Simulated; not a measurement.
# Simulated STM of Rh(100)-p(2x2)-Tl surface alloy, part 2 of 2

What would an STM show on Rh(100)-p(2x2)-Tl surface alloy at several biases?

Plane-wave DFT, PBE-D3(BJ), built-in PAW (the session's first sound run).

So far, work function, upper face (eV): step 2 (relaxation) 4.67; step 3 (images and spectra) 4.68.

### 5. A changed input: efield.amplitude = -0.2

Another changed input: it repeats the earlier run that gave the images with efield.amplitude to -0.2; its output block differs too.

Contents of input.yaml:

```yaml
crystal:
  lattice:
    - [5.374011537, 0.0, 0.0]
    - [0.0, 5.374011537, 0.0]
    - [0.0, 0.0, 23.048]
  atoms:
    - { symbol: Rh, position: [0.25, 0.25, 0.3687955571] }
    - { symbol: Rh, position: [0.25, 0.75, 0.3687955571] }
    - { symbol: Rh, position: [0.75, 0.25, 0.3687955571] }
    - { symbol: Rh, position: [0.75, 0.75, 0.3687955571] }
    - { symbol: Rh, position: [0.0, 0.0, 0.451232211] }
    - { symbol: Rh, position: [0.0, 0.5, 0.451232211] }
    - { symbol: Rh, position: [0.5, 0.0, 0.451232211] }
    - { symbol: Rh, position: [0.5, 0.5, 0.451232211] }
    - { symbol: Rh, position: [0.2507416041, 0.2507416041, 0.5336515197] }
    - { symbol: Rh, position: [0.2507416041, 0.7492583959, 0.5336515197] }
    - { symbol: Rh, position: [0.7492583959, 0.2507416041, 0.5336515197] }
    - { symbol: Rh, position: [0.7492583959, 0.7492583959, 0.5336515197] }
    - { symbol: Rh, position: [0.0, 0.0, 0.6126475121] }
    - { symbol: Rh, position: [0.0, 0.5, 0.6135337348] }
    - { symbol: Rh, position: [0.5, 0.0, 0.6135337348] }
    - { symbol: Tl, position: [0.5, 0.5, 0.6456659778] }
kpoints:
  mp_grid: { grid: [12, 12, 1] }
hamiltonian:
  xc: pbe
  dispersion: d3bj
scf:
  occupations: { method: fermi_dirac, width: 0.05 }
  convergence: { dr2_threshold: 1.0e-09 }
  n_extra_bands: 31
efield:
  axis: 3
  dipole_correction: true
  ramp_position: 0.97
  ramp_width: 0.06
  amplitude: -0.2
output:
  band_densities: [{ e_range: [-0.7, 0] }, { e_range: [0, 0.7] }]
  write_potential: true
  write_density: true
  volumetric_format: npy
```

Started as:

```sh
$ dft run input.yaml --threads 4 --pin off --max-ram 6144MiB --backend cpu --events-out ev --progress --plain --runs-dir out
```

Run time: 2.4 min. Hardware: 4 threads of Arm Neoverse V2, shared host; peak memory 4.3 GiB; 9.4 min of CPU time.

Numbers from this step:

- energy at zero smearing: -107487.1613 eV
- dipole along the normal: -0.2304 e·Å
- decay constant at -0.7 V: 1.129 Å⁻¹
- decay constant at +0.7 V: 1.065 Å⁻¹

Tip height over the top atom over a1 and a2. Constant current at the density 1.171e-04 e/Å^3, sample bias -0.7 V.

Ten even steps from '0' (2.97 Å) to '9' (3.08 Å):
```
765421111111112456
654310001110001345
443100001110000134
221000012221000012
110000123432100001
110001245654210001
110012467876421001
111123578987532111
111124689998642111
111123578987532111
110012467876421001
110001245654210001
110000123432100001
221000012221000012
443100001110000134
654310001110001345
765421111111112456
776421111111112467
```
Columns: a1 from 0 to 0.944; rows upwards: a2 from 0 to 0.944.

Tip height over the top atom over a1 and a2. Constant current at the density 1.023e-04 e/Å^3, sample bias +0.7 V.

Ten even steps from '_' (2.76 Å) to '@' (3.31 Å):
```
__________..::----------::..________
__________..::--======--::..________
________..::--==========--::..______
______....--==++++++++++==--....____
......::--==++****##****++==--::....
::::::--==++**##%%%%%%##**++==--::::
------==++**##%%@@@@@@%%##**++==----
----====++**%%@@@@@@@@@@%%**++====--
----====++##%%@@@@@@@@@@%%##++====--
----====++**%%@@@@@@@@@@%%**++====--
------==++**##%%@@@@@@%%##**++==----
::::::--==++**##%%%%%%##**++==--::::
......::--==++****##****++==--::....
______....--==++++++++++==--....____
________..::--==========--::..______
__________..::--======--::..________
__________..::----------::..________
__________..::----------::..________
```
Columns: a1 from 0 to 0.944; rows upwards: a2 from 0 to 0.944.

| quantity | this run | earlier run | difference |
| --- | --- | --- | --- |
| dipole along the normal (e·Å) | -0.2304 | 0.06406 | -0.29 |
| decay constant at -0.7 V (Å⁻¹) | 1.129 | 1.209 | -0.080 |
| corrugation at -0.7 V, setpoint from 3 Å (Å) | 0.1175 | 0.1216 | -0.0040 |
| decay constant at +0.7 V (Å⁻¹) | 1.065 | 1.148 | -0.083 |
| corrugation at +0.7 V, setpoint from 3 Å (Å) | 0.5553 | 0.5461 | 0.0093 |

The applied field differs between the two, so the dipoles differ in any case.

Besides the dipole, what moves beyond 0.01 in its unit (for the dipole 0.5 % and 5e-5 e·Å, for corrugations under 0.1 Å a tenth of their size): decay constant at +0.7 V (-0.0833 Å⁻¹) and decay constant at -0.7 V (-0.0804 Å⁻¹).

### 6. Outcome

- work function: 4.68 eV
- filled states, sample bias -0.2 V, setpoint the mean density at 3 Å: corrugation 0.17 Å, highest over Tl
- filled states, sample bias -0.2 V, setpoint the mean density at 5 Å: corrugation 0.016 Å, highest over Tl
- filled states, sample bias -0.7 V, setpoint the mean density at 3 Å: corrugation 0.12 Å, highest over Tl
- filled states, sample bias -0.7 V, setpoint the mean density at 5 Å: corrugation 0.050 Å, highest over Rh
- filled states, sample bias -1.5 V, setpoint the mean density at 3 Å: corrugation 0.28 Å, highest over Tl
- filled states, sample bias -1.5 V, setpoint the mean density at 5 Å: corrugation 0.11 Å, highest over Tl
- empty states, sample bias +0.2 V, setpoint the mean density at 3 Å: corrugation 0.64 Å, highest over Tl
- empty states, sample bias +0.2 V, setpoint the mean density at 5 Å: corrugation 0.41 Å, highest over Tl
- empty states, sample bias +0.7 V, setpoint the mean density at 3 Å: corrugation 0.55 Å, highest over Tl
- empty states, sample bias +0.7 V, setpoint the mean density at 5 Å: corrugation 0.31 Å, highest over Tl
- empty states, sample bias +1.5 V, setpoint the mean density at 3 Å: corrugation 0.60 Å, highest over Tl
- empty states, sample bias +1.5 V, setpoint the mean density at 5 Å: corrugation 0.34 Å, highest over Tl

What this shows: The bright spots lie over Tl or, by bias and height, over Rh in the filled states and over Tl in the empty states, with corrugations from 0.016 to 0.64 Å. Between 3 and 5 Å the density falls as exp(−2κz) with κ from 1.09 to 1.23 Å⁻¹, so the current drops by a factor of 8.9 to 12 per ångström. The Tersoff-Hamann model takes an s-wave tip and leaves out forces between tip and sample. The in-plane cell was held at the value typed in, not relaxed. Spin-orbit coupling is left out, which matters for the bands of elements this heavy.

[Logs are printed without paths, hosts, clocks, repeated set-up lines and the standing remarks that a program may print on its own settings, such as how far it seeks lower states.]

[Hosts, paths, dates, database ids (printed as entryN), source tags and the programs' standing remarks are cut or masked in the printed files.]
